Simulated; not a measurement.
**Scatterers in a linear Li chain**

Which defect blocks the current most, and in which spin?

Main program and level: unnamed code; DFT PBE, plane waves, PAW; relaxation of a chain's period, in the first sound run; inputs show where later runs differ.

### Step 1. Starting point

The cell holds 1 atom: 1 Li. Its edges and angles: a = 7.500 Å, b = 7.500 Å, c = 2.381 Å, α = 90.0°, β = 90.0°, γ = 90.0°. Vacuum lies along a and b. The structure's axis is c.

### Step 2. Relaxation of atoms and period

Band widths follow the bond lengths, so the chain is relaxed first. The atoms and the third cell vector are free; the box across stays fixed as vacuum. Moments are seeded so that a magnetic state can form if it lies lower. A Fermi-Dirac smearing is set since the result may be a metal. The pressure printed is a third of the stress's trace over the whole box, vacuum included; only the stress along the axis is relaxed.

The input, input.yaml:

```yaml
crystal:
  lattice:
    - [7.5, 0.0, 0.0]
    - [0.0, 7.5, 0.0]
    - [0.0, 0.0, 2.3808]
  atoms:
    - { symbol: Li, position: [0.5, 0.5, 0.0], spin: 0.5 }
magnetization:
  spin_polarized: true
kpoints:
  mp_grid: { grid: [1, 1, 34] }
scf:
  occupations: { method: fermi_dirac, width: 0.05 }
hamiltonian:
  xc: pbe
relax:
  cell: { fix: [a, b, alpha, beta, gamma] }
  max_steps: 60
```

Launch:

```sh
dft run input.yaml --threads 4 --pin off --max-ram 8192MiB --backend cpu --events-out ev --progress --plain --runs-dir out
```

Numbers of over 12 decimals in the logs are rounded to 6 here.

Log:

```text
Engine: dft, x86_64-unknown-linux-gnu
Pseudopotentials: kind: paw
Pseudopotential: Li, paw, valence charge 3, recommended cutoff 420 eV (normal), Li.paw
Functional definition: PBE
  parameter kappa = 0.804
  parameter beta = 0.066725
  exchange = pbe_x(kappa = kappa, mu = beta*pi^2/3)
  correlation = pbe_c(beta = beta)
Crystal: 1 atoms, lattice volume = 133.920 Å³
Basis set: ecut = 420 eV, 2599 PW (Γ), exchange–correlation on 108×108×32 points (8 copies of the dense FFT grid, shifted against one another)
Bands: 6, of which v1, the nominal top of the filled ones, is band 2 counted from 1 (1 counted from 0)
Symmetry: 16 space group operations
Space group: P4/mmm (ITA 123), of the structure as read, at distance tolerance 5.1e-5 Å
Magnetic group: BNS 123.339 (UNI 999), of the structure as read, at distance tolerance 5.1e-5 Å
k-points: 18 of 34
Non-local potential: Li, projectors of the file, l = 0: 3, l = 1: 2, l = 2: 1
PAW form: soft (Blöchl's): semilocal exchange-correlation on the pseudo side does not see the compensation charge
PAW one-centre angular grid: Li, 110 points (default); XC on 64 Gauss nodes
Initial density: superposition of atomic densities (neutral atoms: chi_scale 0, normalization atom)
Starting moments: Σ|m| = 0.5 μB on 1 of 1 site
Initial wavefunctions: pseudopotential atomic-orbital guess
Functional: x = pbe(κ = 0.804, μ = 0.219515), c = pbe(β = 0.066725)
iter 1 solved again at ethr=1.64e-3 eV; its pass at ethr=3.10e-3 eV (dr2=4.91e-2 eV) is discarded
SCF iter   1: F=—  HF=-203.292667 eV  |F-HF|=—  |Δ(HF+E_count)|=         —  Δρ=1.91e-2 (↑1.89e-2 ↓1.91e-2)  dr2=4.96e-2  dr2_m=4.38e-1  M=0.089 μB ∫|m|=0.090 μB  β_m=0.30  ethr=1.64e-3  ⟨swp⟩=1.0  Hψ=2287  notcnv=0
preconditioner: auto → LDOS  [metal: Δε(μ)=0.102 eV  Ē_g=4.738 eV  σ=0.050 eV  W_gap=0.47  n_scr=8 (ndim 8)  ℏωp=3.2 eV  f_vac=0.288  D(μ)=0.53/eV (n_scr^D=4)]
spin=Collinear: LDOS preconditioning applied to the charge; magnetization (m = ρ↑ − ρ↓) channel mixes plain (no charge-response kernel on spin).
SCF iter   2: F=—  HF=-203.390845 eV  |F-HF|=—  |Δ(HF+E_count)|=   9.82e-2  Δρ=1.36e-2 (↑1.33e-2 ↓1.36e-2)  dr2=3.29e-2  dr2_m=2.19e-1  M=0.072 μB ∫|m|=0.073 μB  β_m=0.30  ethr=1.64e-3  ⟨swp⟩=1.6  Hψ=242  notcnv=0
SCF iter   3: F=—  HF=-203.435291 eV  |F-HF|=—  |Δ(HF+E_count)|=   4.44e-2  Δρ=9.50e-3 (↑9.47e-3 ↓9.50e-3)  dr2=6.12e-4  dr2_m=1.10e-1  M=0.055 μB ∫|m|=0.056 μB  β_m=0.30  ethr=1.10e-3  ⟨swp⟩=2.6  Hψ=400  notcnv=0
SCF iter   4: F=—  HF=-203.462635 eV  |F-HF|=—  |Δ(HF+E_count)|=   2.73e-2  Δρ=6.75e-3 (↑6.71e-3 ↓6.75e-3)  dr2=3.45e-4  dr2_m=5.54e-2  M=0.043 μB ∫|m|=0.044 μB  β_m=0.30  ethr=2.04e-5  ⟨swp⟩=2.0  Hψ=422  notcnv=0
SCF iter   5: F=—  HF=-203.478002 eV  |F-HF|=—  |Δ(HF+E_count)|=   1.54e-2  Δρ=4.78e-3 (↑4.76e-3 ↓4.78e-3)  dr2=5.74e-6  dr2_m=2.79e-2  M=0.032 μB ∫|m|=0.033 μB  β_m=0.30  ethr=1.15e-5  ⟨swp⟩=2.0  Hψ=432  notcnv=0
SCF iter   6: F=—  HF=-203.485010 eV  |F-HF|=—  |Δ(HF+E_count)|=   7.01e-3  Δρ=3.39e-3 (↑3.38e-3 ↓3.39e-3)  dr2=2.45e-6  dr2_m=1.41e-2  M=0.025 μB ∫|m|=0.026 μB  β_m=0.30  ethr=1.91e-7  ⟨swp⟩=2.0  Hψ=274  notcnv=0
SCF iter   7: F=—  HF=-203.488688 eV  |F-HF|=—  |Δ(HF+E_count)|=   3.68e-3  Δρ=2.41e-3 (↑2.41e-3 ↓2.41e-3)  dr2=3.24e-7  dr2_m=7.11e-3  M=0.019 μB ∫|m|=0.020 μB  β_m=0.30  ethr=8.16e-8  ⟨swp⟩=2.0  Hψ=383  notcnv=0
Mixer restart at iter 7: flushing history
spin-set hold released at iteration 7 (site moments contracting): the magnetisation degrees of freedom join the quasi-Newton model from the next iteration; the mixer history was flushed
SCF iter   8: F=—  HF=-203.490617 eV  |F-HF|=—  |Δ(HF+E_count)|=   1.93e-3  Δρ=1.71e-3 (↑1.71e-3 ↓1.71e-3)  dr2=1.23e-7  dr2_m=3.60e-3  M=0.015 μB ∫|m|=0.016 μB  β_m=0.65  ethr=1.08e-8  ⟨swp⟩=2.1  Hψ=276  notcnv=0
SCF iter   9: F=—  HF=-203.492852 eV  |F-HF|=—  |Δ(HF+E_count)|=   2.24e-3  Δρ=6.05e-5 (↑6.05e-5 ↓5.97e-5)  dr2=6.63e-9  dr2_m=4.43e-6  M=0.003 μB ∫|m|=0.004 μB  β_m=0.82  ethr=4.11e-9  ⟨swp⟩=3.0  Hψ=331  notcnv=0
SCF iter  10: F=—  HF=-203.492895 eV  |F-HF|=—  |Δ(HF+E_count)|=   4.27e-5  Δρ=2.87e-5 (↑2.87e-5 ↓2.80e-5)  dr2=4.14e-9  dr2_m=9.87e-7  M=0.002 μB ∫|m|=0.002 μB  β_m=0.91  ethr=2.21e-10  ⟨swp⟩=4.5  Hψ=512  notcnv=0
SCF iter  11: F=—  HF=-203.492904 eV  |F-HF|=—  |Δ(HF+E_count)|=   8.69e-6  Δρ=4.21e-6 (↑4.21e-6 ↓4.15e-6)  dr2=6.97e-11  dr2_m=2.14e-8  M=0.000 μB ∫|m|=0.000 μB  β_m=0.96  ethr=1.38e-10  ⟨swp⟩=4.2  Hψ=486  notcnv=0
SCF iter  12: F=—  HF=-203.492904 eV  |F-HF|=—  |Δ(HF+E_count)|=   1.93e-7  Δρ=1.18e-7 (↑1.18e-7 ↓1.14e-7)  dr2=9.73e-13  dr2_m=1.60e-11  M=-0.000 μB ∫|m|=0.000 μB  β_m=0.98  ethr=2.32e-12  ⟨swp⟩=3.5  Hψ=455  notcnv=0
SCF iter  13: F=-203.492904 eV  HF=-203.492904 eV  |F-HF|=8.90e-12  |Δ(HF+E_count)|=  3.17e-10  Δρ=2.02e-8 (↑2.02e-8 ↓2.01e-8)  dr2=2.59e-13  dr2_m=4.73e-13  M=-0.000 μB ∫|m|=0.000 μB  ethr=1.00e-12  ⟨swp⟩=2.1  Hψ=380  notcnv=0
WARN: the starting moments were not kept: the SCF closed with an absolute magnetisation of 8.6e-7 μB, where they sum to 0.5 μB in size (1 site). That is at most 0.1 of that sum. Measured as dr2_m measures the in/out step, that magnetisation stands 6.0e-14 eV from none, at or under the dr2_threshold of 1.0e-7 eV: it is no larger than a step whose dr2_m would equal this threshold. The system may hold no moment; this SC [...]
SCF 1 converged in 13 iterations: F = -203.492904 eV  dr2 = 2.59e-13
  greatest PAW one-centre occupation: 1.000 electrons in one spin orbital (limit 2), on the Li atom at site 0 (counted from 0), in its partial waves of l = 0
relax step   1: F+E_penalty+E_count = -203.49290404 eV  Δ(F+E_penalty+E_count) = +0.000e0 eV  max|allowed force component| = 0.000e0 eV/Å  Δτ_max = 0.0000 Å  P = +0.635 GPa  Ω = 133.920 Å³  fix = [a, b, alpha, beta, gamma]  reactions: a -0.333, b -0.333 GPa  (13 SCF iters, dr2 threshold 1.00e-7 eV, accepted)
Crystal: 1 atoms, lattice volume = 140.449 Å³
Basis set: ecut = 420 eV, 2745 PW (Γ), exchange–correlation on 108×108×32 points (8 copies of the dense FFT grid, shifted against one another)
Initial density: handed on by an earlier stage of this run
Starting moments: Σ|m| = 0.5 μB on 1 of 1 site; this step starts from the density that it was given
Initial wavefunctions: those handed on with the density
iter 1 solved again at ethr=1.34e-5 eV; its pass at ethr=3.10e-3 eV (dr2=4.02e-4 eV) is discarded
SCF iter   1: F=—  HF=-203.580473 eV  |F-HF|=—  |Δ(HF+E_count)|=         —  Δρ=8.17e-4 (↑7.93e-4 ↓8.17e-4)  dr2=4.02e-4  dr2_m=8.09e-4  M=-0.005 μB ∫|m|=0.006 μB  β_m=0.30  ethr=1.34e-5  ⟨swp⟩=1.1  Hψ=2230  notcnv=0
[...]
relax step   8: F+E_penalty+E_count = -203.72459523 eV  Δ(F+E_penalty+E_count) = -2.506e-5 eV  max|allowed force component| = 0.000e0 eV/Å  Δτ_max = 0.0000 Å  P = -0.207 GPa  Ω = 169.392 Å³  energy of the carried Pulay correction = -2.010e-5 eV  fix = [a, b, alpha, beta, gamma]  reactions: a -0.310, b -0.310 GPa  (7 SCF iters, accepted)
Basis set: ecut = 420 eV, 3323 PW (Γ), exchange–correlation on 108×108×48 points (8 copies of the dense FFT grid, shifted against one another)
Initial wavefunctions: pseudopotential atomic-orbital guess (no wavefunctions were taken with the density)
iter 1 solved again at ethr=1.13e-6 eV; its pass at ethr=3.10e-3 eV (dr2=3.39e-5 eV) is discarded
SCF iter   1: F=—  HF=-203.721513 eV  |F-HF|=—  |Δ(HF+E_count)|=         —  Δρ=1.36e-4 (↑1.36e-4 ↓1.36e-4)  dr2=2.62e-5  dr2_m=1.60e-13  M=-0.000 μB ∫|m|=0.000 μB  β_m=0.30  ethr=1.13e-6  ⟨swp⟩=2.7  Hψ=2404  notcnv=0
preconditioner: auto → none  [insulator: Δε(μ)=0.171 eV  Ē_g=3.901 eV  σ=0.050 eV  W_gap=0.69  n_scr=8 (ndim 8)  ℏωp=2.9 eV  f_vac=0.292  D(μ)=0.64/eV (n_scr^D=0)  ε∞_Penn≈1.5]
SCF iter   2: F=—  HF=-203.723461 eV  |F-HF|=—  |Δ(HF+E_count)|=   1.95e-3  Δρ=9.48e-5 (↑9.48e-5 ↓9.48e-5)  dr2=3.46e-6  dr2_m=1.20e-13  M=-0.000 μB ∫|m|=0.000 μB  β_m=0.38  ethr=8.73e-7  ⟨swp⟩=1.9  Hψ=320  notcnv=0
SCF iter   3: F=—  HF=-203.725370 eV  |F-HF|=—  |Δ(HF+E_count)|=   1.91e-3  Δρ=4.72e-5 (↑4.72e-5 ↓4.72e-5)  dr2=2.67e-6  dr2_m=7.22e-14  M=-0.000 μB ∫|m|=0.000 μB  β_m=0.69  ethr=1.15e-7  ⟨swp⟩=3.0  Hψ=406  notcnv=0
SCF iter   4: F=—  HF=-203.726276 eV  |F-HF|=—  |Δ(HF+E_count)|=   9.06e-4  Δρ=1.53e-5 (↑1.53e-5 ↓1.53e-5)  dr2=7.57e-7  dr2_m=2.19e-14  M=-0.000 μB ∫|m|=0.000 μB  β_m=0.82  ethr=8.91e-8  ⟨swp⟩=2.9  Hψ=388  notcnv=0
SCF iter   5: F=—  HF=-203.726429 eV  |F-HF|=—  |Δ(HF+E_count)|=   1.53e-4  Δρ=2.51e-6 (↑2.51e-6 ↓2.51e-6)  dr2=1.16e-8  dr2_m=4.50e-15  M=-0.000 μB ∫|m|=0.000 μB  β_m=0.91  ethr=2.52e-8  ⟨swp⟩=2.1  Hψ=332  notcnv=0
SCF iter   6: F=—  HF=-203.726435 eV  |F-HF|=—  |Δ(HF+E_count)|=   5.31e-6  Δρ=3.35e-7 (↑3.35e-7 ↓3.35e-7)  dr2=1.35e-9  dr2_m=1.05e-15  M=-0.000 μB ∫|m|=0.000 μB  β_m=0.95  ethr=3.87e-10  ⟨swp⟩=2.7  Hψ=276  notcnv=0
SCF iter   7: F=—  HF=-203.726435 eV  |F-HF|=—  |Δ(HF+E_count)|=   9.18e-8  Δρ=3.97e-8 (↑3.93e-8 ↓3.97e-8)  dr2=3.60e-11  dr2_m=1.40e-16  M=-0.000 μB ∫|m|=0.000 μB  β_m=0.95  ethr=4.51e-11  ⟨swp⟩=2.2  Hψ=260  notcnv=0
SCF iter   8: F=—  HF=-203.726506 eV  |F-HF|=—  |Δ(HF+E_count)|=   7.08e-5  Δρ=4.76e-7 (↑4.76e-7 ↓4.76e-7)  dr2=4.14e-9  dr2_m=4.25e-17  M=-0.000 μB ∫|m|=0.000 μB  β_m=0.95  ethr=1.00e-12  ⟨swp⟩=6.7  Hψ=624  notcnv=0
SCF iter   9: F=—  HF=-203.726506 eV  |F-HF|=—  |Δ(HF+E_count)|=  7.99e-11  Δρ=4.75e-7 (↑4.75e-7 ↓4.75e-7)  dr2=4.12e-9  dr2_m=3.88e-17  M=-0.000 μB ∫|m|=0.000 μB  β_m=0.76  ethr=1.20e-12  ⟨swp⟩=1.5  Hψ=234  notcnv=0
SCF iter  10: F=—  HF=-203.726506 eV  |F-HF|=—  |Δ(HF+E_count)|=   3.91e-9  Δρ=4.80e-7 (↑4.80e-7 ↓4.80e-7)  dr2=4.08e-9  dr2_m=1.37e-17  M=-0.000 μB ∫|m|=0.000 μB  β_m=0.88  ethr=1.20e-12  ⟨swp⟩=1.6  Hψ=236  notcnv=0
SCF iter  11: F=—  HF=-203.726506 eV  |F-HF|=—  |Δ(HF+E_count)|=   1.25e-8  Δρ=5.03e-7 (↑5.03e-7 ↓5.03e-7)  dr2=4.34e-9  dr2_m=6.59e-19  M=0.000 μB ∫|m|=0.000 μB  β_m=0.58  ethr=1.20e-12  ⟨swp⟩=1.7  Hψ=240  notcnv=0
SCF iter  12: F=—  HF=-203.726506 eV  |F-HF|=—  |Δ(HF+E_count)|=   2.26e-8  Δρ=4.57e-7 (↑4.57e-7 ↓4.57e-7)  dr2=3.68e-9  dr2_m=2.81e-17  M=-0.000 μB ∫|m|=0.000 μB  β_m=0.49  ethr=1.20e-12  ⟨swp⟩=1.7  Hψ=240  notcnv=0
SCF iter  13: F=—  HF=-203.726506 eV  |F-HF|=—  |Δ(HF+E_count)|=   3.59e-8  Δρ=3.67e-7 (↑3.66e-7 ↓3.67e-7)  dr2=2.38e-9  dr2_m=1.72e-16  M=-0.000 μB ∫|m|=0.000 μB  β_m=0.37  ethr=1.20e-12  ⟨swp⟩=2.3  Hψ=266  notcnv=0
SCF iter  14: F=—  HF=-203.726506 eV  |F-HF|=—  |Δ(HF+E_count)|=   6.14e-8  Δρ=3.36e-8 (↑3.27e-8 ↓3.36e-8)  dr2=1.33e-11  dr2_m=1.29e-15  M=-0.000 μB ∫|m|=0.000 μB  β_m=0.69  ethr=1.20e-12  ⟨swp⟩=2.7  Hψ=300  notcnv=0
SCF iter  15: F=-203.726506 eV  HF=-203.726506 eV  |F-HF|=6.42e-12  |Δ(HF+E_count)|=  4.43e-10  Δρ=9.40e-9 (↑9.38e-9 ↓9.40e-9)  dr2=5.01e-13  dr2_m=6.03e-16  M=-0.000 μB ∫|m|=0.000 μB  ethr=1.00e-12  ⟨swp⟩=4.2  Hψ=504  notcnv=0
the starting moments were not kept: the SCF closed with an absolute magnetisation of 8.6e-8 μB, where they sum to 0.5 μB in size (1 site). That is at most 0.1 of that sum. Measured as dr2_m measures the in/out step, that magnetisation stands 5.9e-16 eV from none, at or under the dr2_threshold of 1.0e-11 eV: it is no larger than a step whose dr2_m would equal this threshold.
SCF 9 converged in 15 iterations: F = -203.726506 eV  dr2 = 5.01e-13
relax step   9: F+E_penalty+E_count = -203.72650565 eV  Δ(F+E_penalty+E_count) = -1.910e-3 eV  max|allowed force component| = 0.000e0 eV/Å  Δτ_max = 0.0000 Å  P = -0.192 GPa  Ω = 169.392 Å³  fix = [a, b, alpha, beta, gamma]  reactions: a -0.307, b -0.307 GPa  stress off target by 3.83e-2 GPa on what of the cell is left free  SCF on the basis re-selected at this cell (its energy is not comparable with the rows above)  (15 SCF iters)
basis re-selected at this cell: Δ(F+E_penalty+E_count) = -1.910e-3 eV, ΔP = +0.015 GPa vs the last step (what re-selecting the basis moved, of the pressure what is left beyond the Pulay correction that the steps carried, after the strain that the cell walked since its last selection, with what the two solves' SCF thresholds leave and, on support functions, any second-order correction that the steps lacked; it is no measure of the basis error at this ecutwfc). The dense FFT grid was sized anew with the basis: this SCF ran on 54×54×24 points, the steps before it on 54×54×16, so part of this shift can come from that change (see relax.cell in the input reference). [rest of the remark cut]
SCF converged after 15 iterations
Magnetization: -0.0000 μB (1.5000 up, 1.5000 down)
Absolute magnetization: 0.0000 μB (∫|ρ↑−ρ↓|, with the PAW one-centre terms)
Spin contamination: 0.0000 ħ² per cell (⟨S²⟩ above its minimum at these occupations)
Per-site moments (μB) at R_I (Å): [(-2.999434991127414e-8, 1.242209)]
Free energy (F): -203.726506 eV
Harris-Foulkes:  -203.726506 eV  (|F-HF|=6.42e-12)
Internal energy: -203.720980 eV  (E = F + TS)
E sigma→0 (E₀):  -203.723743 eV
Entropy (-TS):   -0.005525 eV (-5.525 meV/atom)
Fermi energy:    -2.792256 eV
--- Per-component energies (eV) ---
  E_band       = -104.869584
  E_kinetic    = 19.477036
  E_local      = -208.974322  (includes V_loc(G=0)·N_el)
  E_nonlocal   = -33.299719
  E_hartree    = 70.704937
  E_xc         = -8.558177
  E_vxc        = -10.964644  (∫ρ·V_xc dr)
  E_paw        = -20.951907  (= ΣΔE_a)
  E_vpaw       = -12.517820  (= ΣTr[D̂ρ^β])
  E_aug_tail   = 0.000010  (compensation charges beyond the density's cutoff)
  E_ewald      = -22.118839
  E_smearing   = -0.005525  (= −TS)
  E_closure    = -0.000000  (closes the sum)
  Σ components = -203.726506   (vs F -203.726506, Δ=0.00e0)
--- Forces (eV/Å), atoms counted from 1 ---
  atom   1  Li    -0.00000000     0.00000000     0.00000000
  max |Σ_I F_I| component: 1.58e-30 eV/Å
--- Stress (GPa, compression-positive) ---
       -0.306693       0.000000       0.000000
        0.000000      -0.306693       0.000000
        0.000000       0.000000       0.038293
  P = ⅓ Tr σ = -0.1917 GPa (-1.917 kbar)
--- Relaxed structure (8 steps of the walk, 8 accepted, 1 SCFs on fresh bases) ---
  F+E_penalty+E_count = -203.72650565 eV   max|allowed force component| = 0.000e0 eV/Å   (the final SCF, on the basis selected at the relaxed cell)
  cell:  # Å, volume = 169.3921 Å³
    - [7.5, 0.0, 0.0]
    - [0.0, 7.5, 0.0]
    - [0.0, 0.0, 3.011415]
  atoms:
    - { symbol: Li, position: [0.5, 0.5, 0.0] }
```

It took 2.5 s on 4 threads of AMD EPYC 9R45, shared host; peak memory 0.45 GiB; 8.4 s of CPU time.

Step by step:

```
step  energy less that of the first step (eV)  largest force component (eV/Å)  pressure (GPa)  volume (Å³)
   1                                   0.0000                          0.0000            0.64       133.92
   2                                  -0.0896                          0.0000            0.40       140.45
   3                                  -0.1525                          0.0000            0.21       146.94
   4                                  -0.1946                          0.0000            0.06       153.46
   5                                  -0.2201                          0.0000           -0.07       160.16
   6                                  -0.2309                          0.0000           -0.17       166.86
   7                                  -0.2317                          0.0000           -0.20       168.96
   8                                  -0.2317                          0.0000           -0.21       169.39
  9*                                  -0.2336                          0.0000           -0.19       169.39
```

Relaxation steps marked * repeat the geometry before them on a plane-wave basis chosen anew for their cell, so energy and pressure can jump there.

```
cell as run  before  after   change
      c (Å)   2.381  3.011  +26.5 %
```

The relaxed structure:

```cif
data_structure
_symmetry_space_group_name_H-M 'P 1'
_symmetry_Int_Tables_number 1
_cell_length_a 7.5000
_cell_length_b 7.5000
_cell_length_c 3.0114
_cell_angle_alpha 90.000
_cell_angle_beta 90.000
_cell_angle_gamma 90.000
_cell_volume 169.39
loop_
_atom_site_label
_atom_site_type_symbol
_atom_site_fract_x
_atom_site_fract_y
_atom_site_fract_z
_atom_site_occupancy
Li1 Li 0.50000 0.50000 0.00000 1
```

Numbers from this step:

* energy at zero smearing: -203.7237 eV
* cell length along the wire: 3.011 Å

The cell's length comes to 3.011 Å with no moment. That is +26 % against the start, more than a small adjustment.

The cell grew by 26.5 % in its periodic edges.

[end of part 1 of 5]

[Logs are printed without paths, hosts, clocks, repeated set-up lines and the standing remarks that a program may print on its own settings, such as how far it seeks lower states.]

[Hosts, paths, dates, database ids (printed as entryN), source tags and the programs' standing remarks are cut or masked in the printed files.]
